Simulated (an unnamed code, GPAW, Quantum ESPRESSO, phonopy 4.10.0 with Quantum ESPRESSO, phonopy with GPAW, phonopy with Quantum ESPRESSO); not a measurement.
## LiSnBr3 (Pm-3m): modes at Γ in several programs

Wanted: relaxed cell and Γ modes of LiSnBr3 (Pm-3m), from more than one program.

Main program and level: Quantum ESPRESSO 7.5; DFT LDA, scalar-relativistic, plane waves, JTH PAW pseudopotentials (first level).

The structure was built from a prototype and need not be the compound's stable phase.

### Step 1. The starting structure

The structure is cubic, space group Pm-3m (No. 221). The conventional cell has a = 5.998 Å, b = 5.998 Å, c = 5.998 Å, α = 90.00°, β = 90.00°, γ = 90.00°. Nearest to Li lie 12 Br at 4.24 Å. Nearest to Sn lie 6 Br at 3.00 Å. Nearest to Br lie 2 Sn at 3.00 Å. Farther neighbours and most contacts between anions are not listed.

### Step 2. A first look

A cheap run with smearing and empty bands tells whether the crystal has a gap, which sets the smearing width and the k meshes later on.

This step: DFT LDA, scalar-relativistic, plane waves, PAW; PAW set soft_1 (unnamed code).

Input file input.yaml:

```yaml
crystal:
  lattice:
    - [5.9976, 0.0, 0.0]
    - [0.0, 5.9976, 0.0]
    - [0.0, 0.0, 5.9976]
  atoms:
    - { symbol: Li, position: [0.0, 0.0, 0.0] }
    - { symbol: Sn, position: [0.5, 0.5, 0.5] }
    - { symbol: Br, position: [0.5, 0.5, 0.0] }
    - { symbol: Br, position: [0.5, 0.0, 0.5] }
    - { symbol: Br, position: [0.0, 0.5, 0.5] }
kpoints:
  mp_grid: { grid: [4, 4, 4] }
hamiltonian:
  xc: lda
  pseudopotentials: { kind: paw, paw: { folder: soft_1 }, xc_functional: pbe }
scf:
  occupations: { method: gaussian, width: 0.1 }
output:
  forces: true
  stress: true
  eigenvalues: true
```

Run with:

```console
$ dft run input.yaml --threads 4 --pin off --max-ram 9216MiB --backend cpu --events-out ev --progress --plain --runs-dir out
```

Numbers of over 12 decimals in the logs are rounded to 6 here.

The program printed:

```text
Engine: dft, x86_64-unknown-linux-gnu
Pseudopotentials: kind: paw
Pseudopotential: Li, paw, valence charge 3, recommended cutoff 420 eV (normal), soft_1/Li.paw
Pseudopotential: Sn, paw, valence charge 14, recommended cutoff 420 eV (normal), soft_1/Sn.paw
Pseudopotential: Br, paw, valence charge 7, recommended cutoff 420 eV (normal), soft_1/Br.paw
Functional definition: SPW92
  exchange = slater_x
  correlation = pw_c
Crystal: 5 atoms, lattice volume = 215.741 Å³
Basis set: ecut = 420 eV, 4169 PW (Γ)
Bands: 24, of which v1, the nominal top of the filled ones, is band 19 counted from 1 (18 counted from 0)
Symmetry: 48 space group operations
Space group: Pm-3m (ITA 221), of the structure as read, at distance tolerance 6.0e-5 Å
k-points: 10 of 64
Non-local potential: Li, projectors of the file, l = 0: 3, l = 1: 2, l = 2: 1
Non-local potential: Sn, projectors of the file, l = 0: 2, l = 1: 2, l = 2: 2, l = 3: 1
[...]
--- Forces (eV/Å), atoms counted from 1 ---
  atom   1  Li    -0.00000000    -0.00000000    -0.00000000
  atom   2  Sn     0.00000000    -0.00000000     0.00000000
  atom   3  Br     0.00000000     0.00000000    -0.00000000
  atom   4  Br     0.00000000    -0.00000000    -0.00000000
  atom   5  Br     0.00000000    -0.00000000     0.00000000
  max |Σ_I F_I| component: 6.05e-29 eV/Å
--- Stress (GPa, compression-positive) ---
       -2.918969       0.000000       0.000000
        0.000000      -2.918969       0.000000
        0.000000       0.000000      -2.918969
  P = ⅓ Tr σ = -2.9190 GPa (-29.190 kbar)
--- Band table (eV; the first three rows and the last of 10) ---
  k-point 0: bands = [... 15 lower, -0.6708, -0.6585, -0.6585, -0.6585, 2.7790, 6.3061, 6.3061, 6.3061, ... 1 higher]
  k-point 1: bands = [... 15 lower, -0.7166, -0.6567, -0.6567, -0.6053, 3.1837, 4.7850, 5.3903, 5.9975, ... 1 higher]
  k-point 2: bands = [... 15 lower, -0.7610, -0.6495, -0.6495, -0.0465, 3.2410, 3.9139, 4.4626, 5.9154, ... 1 higher]
  k-point 9: bands = [... 15 lower, -0.2396, -0.2396, -0.2396, 1.5719, 2.4027, 2.4027, 2.4027, 3.5619, ... 1 higher]
[key lines of the parts left out:]
SCF converged after 8 iterations
Free energy (F): -14165.971213 eV
Fermi energy:    1.980840 eV
```

The job ended after 1.3 s (4 threads of Intel Xeon at 2.70GHz, shared host; peak memory 0.49 GiB).

Numbers from this step:

```
pressure          : -2.919 GPa
gap on the k-mesh : 0.8308 eV
volume per atom   : 43.15 Å³
```

A gap of 0.83 eV opens on this mesh, so the crystal is taken as an insulator; the start stands at -2.9 GPa.

### Step 3. The level's own cell, Quantum ESPRESSO LDA

A level has its own equilibrium cell, which is sought here; levels that aren't relaxed below take the first one's cell. Plane waves with JTH PAW potentials: the basis doesn't move with the atoms and converges with the cutoff.

This step: DFT LDA, scalar-relativistic, plane waves, JTH PAW pseudopotentials (Quantum ESPRESSO 7.5).

Input file relax.py:

```python
import os
import numpy as np
from ase.io import read, write
from ase.calculators.espresso import Espresso, EspressoProfile
from ase.constraints import FixSymmetry
from ase.optimize import BFGS
from ase.filters import FrechetCellFilter

def calculator(label):
    return Espresso(profile=EspressoProfile(command='mpirun -n 4 pw.x -nk 4', pseudo_dir=os.path.abspath('pseudo')), directory=label,
                    pseudopotentials={'Li': 'Li.upf', 'Sn': 'Sn.upf', 'Br': 'Br.upf'}, kpts=(4, 4, 4),
                    input_data=dict(ecutwfc=68.0, ecutrho=340.0, occupations='smearing', smearing='gaussian', degauss=0.002, conv_thr=1e-10,
                                    mixing_beta=0.7, electron_maxstep=200, tprnfor=True, tstress=True, disk_io='none'))

atoms = read('POSCAR')
atoms.set_constraint(FixSymmetry(atoms, symprec=1e-3))
atoms.calc = calculator('relax')
opt = BFGS(FrechetCellFilter(atoms), trajectory='relax.traj')
if not opt.run(fmax=0.002, steps=80):
    raise RuntimeError('relaxation not converged')
print('cell', atoms.cell.cellpar().round(4), 'volume per atom', round(atoms.get_volume() / len(atoms), 4))
```

Input file POSCAR:

```
Li Sn Br
 1.0000000000000000
     5.9976000000000003    0.0000000000000000    0.0000000000000000
     0.0000000000000000    5.9976000000000003    0.0000000000000000
     0.0000000000000000    0.0000000000000000    5.9976000000000003
 Li  Sn  Br 
   1   1   3
Direct
  0.0000000000000000  0.0000000000000000  0.0000000000000000
  0.5000000000000000  0.5000000000000000  0.5000000000000000
  0.5000000000000000  0.5000000000000000  0.0000000000000000
  0.5000000000000000  0.0000000000000000  0.5000000000000000
  0.0000000000000000  0.5000000000000000  0.5000000000000000
```

Run with:

```console
$ python relax.py
```

The program printed:

```text
[clock times left out]
Step          Energy          fmax
BFGS:    0   -14142.578452        0.787424
BFGS:    1   -14142.604607        0.763515
BFGS:    2   -14142.918192        0.254879
BFGS:    3   -14142.953747        0.014263
BFGS:    4   -14142.953842        0.002967
BFGS:    5   -14142.953845        0.000198
cell [ 5.6403  5.6403  5.6403 90.     90.     90.    ] volume per atom 35.8878
```

Step by step:

| step | energy less that of the first step (eV) | volume (Å³) |
| --- | --- | --- |
| 1 | 0.0000 | 215.74 |
| 2 | -0.0262 | 214.29 |
| 3 | -0.3397 | 190.06 |
| 4 | -0.3753 | 178.97 |
| 5 | -0.3754 | 179.54 |
| 6 | -0.3754 | 179.44 |

| conventional cell, symmetrised | before | after | change |
| --- | --- | --- | --- |
| a (Å) | 5.998 | 5.640 | -6.0 % |
| b (Å) | 5.998 | 5.640 | -6.0 % |
| c (Å) | 5.998 | 5.640 | -6.0 % |
| volume (Å³/atom) | 43.15 | 35.89 | -16.8 % |

The relaxed structure:

```xyz
5
Lattice="5.6403 0.0000 0.0000 0.0000 5.6403 0.0000 0.0000 0.0000 5.6403" Properties=species:S:1:pos:R:3 pbc="T T T"
Li    0.0000    0.0000    0.0000
Sn    2.8202    2.8202    2.8202
Br    2.8202    2.8202    0.0000
Br    2.8202    0.0000    2.8202
Br    0.0000    2.8202    2.8202
```

Worked out from the results:

| Property | Result |
| --- | --- |
| volume per atom | 35.89 Å³ |

The cutoff is raised for this step, since the stress converges more slowly than the forces and a low one would shrink the cell.

### Step 4. Forces on displaced atoms, Quantum ESPRESSO LDA (own cell)

At the zone centre all cells move alike, so single atoms of the unit cell are moved, by 0.02 Å along the few directions that symmetry leaves unlike.

Input file forces.py:

```python
import os
import numpy as np
from ase.io import read, write
from ase.calculators.espresso import Espresso, EspressoProfile
from glob import glob

def calculator(label):
    return Espresso(profile=EspressoProfile(command='mpirun -n 4 pw.x -nk 4', pseudo_dir=os.path.abspath('pseudo')), directory=label,
                    pseudopotentials={'Li': 'Li.upf', 'Sn': 'Sn.upf', 'Br': 'Br.upf'}, kpts=(4, 4, 4),
                    input_data=dict(ecutwfc=50.0, ecutrho=250.0, occupations='smearing', smearing='gaussian', degauss=0.002, conv_thr=1e-10,
                                    mixing_beta=0.7, electron_maxstep=200, tprnfor=True, tstress=False, disk_io='none'))

forces = []
for name in sorted(glob('POSCAR-*')):
    atoms = read(name, format='vasp')
    atoms.calc = calculator(name.replace('POSCAR', 'disp'))
    forces.append(atoms.get_forces())
    print(name, 'energy', round(atoms.get_potential_energy(), 6), 'eV  largest force', round(float(abs(forces[-1]).max()), 5), 'eV/A', flush=True)
np.save('forces.npy', np.array(forces))
```

Input file POSCAR:

```
Li Sn Br
 1.0000000000000000
     5.6403421999999992    0.0000000000000000    0.0000000000000000
     0.0000000000000000    5.6403421999999992    0.0000000000000000
     0.0000000000000000    0.0000000000000000    5.6403421999999992
 Li  Sn  Br 
   1   1   3
Direct
  0.0000000000000000  0.0000000000000000  0.0000000000000000
  0.5000000000000000  0.5000000000000000  0.5000000000000000
  0.5000000000000000  0.5000000000000000  0.0000000000000000
  0.5000000000000000  0.0000000000000000  0.5000000000000000
  0.0000000000000000  0.5000000000000000  0.5000000000000000
```

Input file displace.py:

```python
import phonopy
from phonopy.interface.calculator import read_crystal_structure, write_supercells_with_displacements

cell, info = read_crystal_structure('POSCAR', interface_mode='vasp')
ph = phonopy.Phonopy(cell, supercell_matrix=[1, 1, 1], primitive_matrix='P')
ph.generate_displacements(distance=0.02)
write_supercells_with_displacements('vasp', ph.supercell, ph.supercells_with_displacements)
ph.save('phonopy_disp.yaml')
print(len(ph.supercells_with_displacements), 'displaced supercells of', len(ph.supercell), 'atoms')
```

Run with:

```console
$ python displace.py
$ python forces.py
```

The program printed:

```text
POSCAR-001 energy -14142.92703 eV  largest force 0.01262 eV/A
POSCAR-002 energy -14142.926578 eV  largest force 0.03282 eV/A
POSCAR-003 energy -14142.926783 eV  largest force 0.02171 eV/A
```

The largest force components lie between 0.013 and 0.033 eV/Å. The forces are taken at 50 Ry, well under the cutoff of the relaxation, so they carry a larger basis error.

### Step 5. From forces to phonons, Quantum ESPRESSO LDA (own cell)

Forces over shifts give the constants, symmetry fills in the rest, and the drift of the forces is removed so that the acoustic modes vanish at Γ.

Input file phonons.py:

```python
import numpy as np
import phonopy

ph = phonopy.load('phonopy_disp.yaml', produce_fc=False, is_nac=False)
f = np.load('forces.npy')
ph.forces = f - f.mean(axis=1, keepdims=True)
ph.produce_force_constants()
ph.symmetrize_force_constants()
ph.run_qpoints([[0, 0, 0]])
print('THz', np.round(ph.qpoints.frequencies[0], 3))
ph.set_irreps([0, 0, 0], degeneracy_tolerance=0.05)
ph.show_irreps()
```

Run with:

```console
$ python phonons.py
```

The program printed:

```text
THz [-4.866 -4.866 -4.866 -1.205 -1.205 -1.205 -0.     0.     0.     1.146
  1.146  1.146  2.738  2.738  2.738]

-------------------------------
  Irreducible representations
-------------------------------
q-point: [0. 0. 0.]
Point group: m-3m
Point group at q-point: m-3m

Original rotation matrices:

     1         2         3         4         5         6
 --------  --------  --------  --------  --------  --------
  1  0  0  -1  0  0   0 -1  0   0  1  0  -1  0  0   1  0  0
  0  1  0   0 -1  0   1  0  0  -1  0  0   0 -1  0   0  1  0
  0  0  1   0  0 -1   0  0  1   0  0 -1   0  0  1   0  0 -1

     7         8         9        10        11        12
 --------  --------  --------  --------  --------  --------
  0  1  0   0 -1  0   1  0  0  -1  0  0   0 -1  0   0  1  0
 -1  0  0   1  0  0   0 -1  0   0  1  0  -1  0  0   1  0  0
  0  0  1   0  0 -1   0  0 -1   0  0  1   0  0 -1   0  0  1

    13        14        15        16        17        18
 --------  --------  --------  --------  --------  --------
 -1  0  0   1  0  0   0  1  0   0 -1  0   0  0  1   0  0 -1
  0  1  0   0 -1  0   1  0  0  -1  0  0   1  0  0  -1  0  0
  0  0 -1   0  0  1   0  0 -1   0  0  1   0  1  0   0 -1  0

    19        20        21        22        23        24
 --------  --------  --------  --------  --------  --------
  0  0  1   0  0 -1   0  0  1   0  0 -1   0  0  1   0  0 -1
  0 -1  0   0  1  0  -1  0  0   1  0  0   0  1  0   0 -1  0
  1  0  0  -1  0  0   0 -1  0   0  1  0  -1  0  0   1  0  0

    25        26        27        28        29        30
 --------  --------  --------  --------  --------  --------
  0  0 -1   0  0  1   0  0 -1   0  0  1   0  0 -1   0  0  1
  1  0  0  -1  0  0   0 -1  0   0  1  0  -1  0  0   1  0  0
  0 -1  0   0  1  0  -1  0  0   1  0  0   0  1  0   0 -1  0

    31        32        33        34        35        36
 --------  --------  --------  --------  --------  --------
  0  0 -1   0  0  1   0  1  0   0 -1  0   1  0  0  -1  0  0
[...]
37        38        39        40        41        42
 --------  --------  --------  --------  --------  --------
[...]
43        44        45        46        47        48
 --------  --------  --------  --------  --------  --------
[...]
Transformation matrix:

 1.000  0.000  0.000
 0.000  1.000  0.000
 0.000  0.000  1.000

Rotation matrices after transformation matrix:

     E         i        C4        S4       C4^2       sgh
 --------  --------  --------  --------  --------  --------
[...]
C4        S4       C4^2       sgh       C2        sgd
 --------  --------  --------  --------  --------  --------
[...]
C4^2       sgh       C2        sgd       C3        S6
 --------  --------  --------  --------  --------  --------
[...]
C2        sgd       C3        S6        C4        S4
 --------  --------  --------  --------  --------  --------
[...]
C3        S6        C2        sgd       C3        S6
 --------  --------  --------  --------  --------  --------
[...]
C4        S4        C3        S6        C4        S4
 --------  --------  --------  --------  --------  --------
[...]
0  1  0   0 -1  0   0  0  1   0  0 -1   0  0  1   0  0 -1
  1  0  0  -1  0  0   1  0  0  -1  0  0   0 -1  0   0  1  0

    C3        S6        C2        sgd       C3        S6
 --------  --------  --------  --------  --------  --------
  0 -1  0   0  1  0  -1  0  0   1  0  0   0 -1  0   0  1  0
  0  0  1   0  0 -1   0  0  1   0  0 -1   0  0 -1   0  0  1
 -1  0  0   1  0  0   0  1  0   0 -1  0   1  0  0  -1  0  0

    C2        sgd       C3        S6        C4        S4
 --------  --------  --------  --------  --------  --------
 -1  0  0   1  0  0   0  1  0   0 -1  0   1  0  0  -1  0  0
  0  0 -1   0  0  1   0  0 -1   0  0  1   0  0 -1   0  0  1
  0 -1  0   0  1  0  -1  0  0   1  0  0   0  1  0   0 -1  0

Character table:

  1 (  -4.866): T1u
    ( 3,   0.0) ( 3, 180.0) ( 1,   0.0) ( 1, 180.0) ( 1, 180.0) ( 1,   0.0)
    ( 1,   0.0) ( 1, 180.0) ( 1, 180.0) ( 1,   0.0) ( 1, 180.0) ( 1,   0.0)
    ( 1, 180.0) ( 1,   0.0) ( 1, 180.0) ( 1,   0.0) ( 0,   0.0) ( 0,   0.0)
    ( 1, 180.0) ( 1,   0.0) ( 0,   0.0) ( 0,   0.0) ( 1,   0.0) ( 1, 180.0)
    ( 0,   0.0) ( 0,   0.0) ( 1, 180.0) ( 1,   0.0) ( 0,   0.0) ( 0,   0.0)
    ( 1,   0.0) ( 1, 180.0) ( 0,   0.0) ( 0,   0.0) ( 1,   0.0) ( 1, 180.0)
    ( 0,   0.0) ( 0,   0.0) ( 1, 180.0) ( 1,   0.0) ( 0,   0.0) ( 0,   0.0)
    ( 1, 180.0) ( 1,   0.0) ( 0,   0.0) ( 0,   0.0) ( 1,   0.0) ( 1, 180.0)

  4 (  -1.205): T2u
    ( 3,   0.0) ( 3, 180.0) ( 1, 180.0) ( 1,   0.0) ( 1, 180.0) ( 1,   0.0)
    ( 1, 180.0) ( 1,   0.0) ( 1, 180.0) ( 1,   0.0) ( 1,   0.0) ( 1, 180.0)
    ( 1, 180.0) ( 1,   0.0) ( 1,   0.0) ( 1, 180.0) ( 0,   0.0) ( 0,   0.0)
    ( 1,   0.0) ( 1, 180.0) ( 0,   0.0) ( 0,   0.0) ( 1, 180.0) ( 1,   0.0)
    ( 0,   0.0) ( 0,   0.0) ( 1,   0.0) ( 1, 180.0) ( 0,   0.0) ( 0,   0.0)
    ( 1, 180.0) ( 1,   0.0) ( 0,   0.0) ( 0,   0.0) ( 1, 180.0) ( 1,   0.0)
    ( 0,   0.0) ( 0,   0.0) ( 1,   0.0) ( 1, 180.0) ( 0,   0.0) ( 0,   0.0)
    ( 1,   0.0) ( 1, 180.0) ( 0,   0.0) ( 0,   0.0) ( 1, 180.0) ( 1,   0.0)

  7 (  -0.000): T1u
[...]
10 (   1.146): T1u
[...]
13 (   2.738): T1u
    ( 3,   0.0) ( 3, 180.0) ( 1,   0.0) ( 1, 180.0) ( 1, 180.0) ( 1,   0.0)
    ( 1,   0.0) ( 1, 180.0) ( 1, 180.0) ( 1,   0.0) ( 1, 180.0) ( 1,   0.0)
    ( 1, 180.0) ( 1,   0.0) ( 1, 180.0) ( 1,   0.0) ( 0,   0.0) ( 0,   0.0)
    ( 1, 180.0) ( 1,   0.0) ( 0,   0.0) ( 0,   0.0) ( 1,   0.0) ( 1, 180.0)
    ( 0,   0.0) ( 0,   0.0) ( 1, 180.0) ( 1,   0.0) ( 0,   0.0) ( 0,   0.0)
    ( 1,   0.0) ( 1, 180.0) ( 0,   0.0) ( 0,   0.0) ( 1,   0.0) ( 1, 180.0)
    ( 0,   0.0) ( 0,   0.0) ( 1, 180.0) ( 1,   0.0) ( 0,   0.0) ( 0,   0.0)
    ( 1, 180.0) ( 1,   0.0) ( 0,   0.0) ( 0,   0.0) ( 1,   0.0) ( 1, 180.0)
```

Worked out from the results:

```yaml
highest_optical_zone_centre_mode_no_lo_to_term: 91.32 cm⁻¹
lowest_optical_zone_centre_mode: -162.3 cm⁻¹
```

No LO-TO term; unit eigenvectors of the mass-weighted matrix. The modes at Γ (shares of kinetic energy by element, %) (negative means imaginary):

| mode | frequency (cm⁻¹) | symmetry | Li % | Sn % | Br % |
| --- | --- | --- | --- | --- | --- |
| 1 | -162.3 | T1u | 94 | 0 | 6 |
| 2 | -162.3 | T1u | 94 | 0 | 6 |
| 3 | -162.3 | T1u | 94 | 0 | 6 |
| 4 | -40.2 | T2u | 0 | 0 | 100 |
| 5 | -40.2 | T2u | 0 | 0 | 100 |
| 6 | -40.2 | T2u | 0 | 0 | 100 |
| 7 | 0.0 | T1u | 2 | 32 | 66 |
| 8 | 0.0 | T1u | 2 | 32 | 66 |
| 9 | 0.0 | T1u | 2 | 32 | 66 |
| 10 | 38.2 | T1u | 4 | 27 | 69 |
| 11 | 38.2 | T1u | 4 | 27 | 69 |
| 12 | 38.2 | T1u | 4 | 27 | 69 |
| 13 | 91.3 | T1u | 0 | 41 | 59 |
| 14 | 91.3 | T1u | 0 | 41 | 59 |
| 15 | 91.3 | T1u | 0 | 41 | 59 |

Displacements in mode 2 (-162.3 cm⁻¹), the largest set to 1:
```
Li1  0.00  0.15  1.00
Sn2  0.00  0.00  0.01
Br3  0.00 -0.01  0.01
Br4  0.00  0.00 -0.05
Br5  0.00 -0.01 -0.05
```

Displacements in mode 6 (-40.2 cm⁻¹), the largest set to 1:
```
Li1  0.00  0.00  0.00
Sn2  0.00  0.00  0.00
Br3 -0.01  0.59  0.00
Br4  0.01  0.00 -1.00
Br5  0.00 -0.59  1.00
```

The lowest optical mode at Γ is imaginary, 162i cm⁻¹.

### Step 6. Forces on displaced atoms, GPAW LDA dzp

Atomic orbitals (dzp) on a grid make a smaller and less complete basis than plane waves.

This step: DFT LDA, scalar-relativistic, numerical atomic orbitals (dzp), GPAW PAW setups (GPAW 26.7.0).

Input file forces.py:

```python
import os
import numpy as np
from ase.io import read, write
from gpaw import GPAW, FermiDirac
from glob import glob
from ase.parallel import parprint, world

def calculator(label):
    return GPAW(mode='lcao', basis='dzp', h=0.14, xc='LDA', kpts={'size': (4, 4, 4), 'gamma': True},
                occupations=FermiDirac(0.01), convergence={'density': 1e-7}, maxiter=200, txt=label + '.txt')

forces = []
for name in sorted(glob('POSCAR-*')):
    atoms = read(name, format='vasp')
    atoms.calc = calculator(name.replace('POSCAR', 'disp'))
    forces.append(atoms.get_forces())
    parprint(name, 'energy', round(atoms.get_potential_energy(), 6), 'eV  largest force', round(float(abs(forces[-1]).max()), 5), 'eV/A', flush=True)
if world.rank == 0:
    np.save('forces.npy', np.array(forces))
```

POSCAR is that of step 4.

displace.py is that of step 4.

Run with:

```console
$ python displace.py
$ mpirun -n 4 gpaw python forces.py
```

The program printed:

```text
POSCAR-001 energy -15.373495 eV  largest force 0.01415 eV/A
POSCAR-002 energy -15.3729 eV  largest force 0.0453 eV/A
POSCAR-003 energy -15.373106 eV  largest force 0.03539 eV/A
```

Numbers from this step:

```yaml
net_force_left_over_by_displaced_cell: 5.30e-4, 0.00485, 0.00455 eV/Å
```

The largest force components lie between 0.014 and 0.045 eV/Å. The forces don't sum to zero: up to 0.0049 eV/Å is left over, a ripple of the grid that the frequencies inherit.

[end of part 1 of 2]

[Host names and launcher messages were left out of these logs when they were recorded.]

[Logs are printed without paths, hosts, clocks, repeated set-up lines and the standing remarks that a program may print on its own settings, such as how far it seeks lower states.]

[Hosts, paths, dates, database ids (printed as entryN), source tags and the programs' standing remarks are cut or masked in the printed files.]
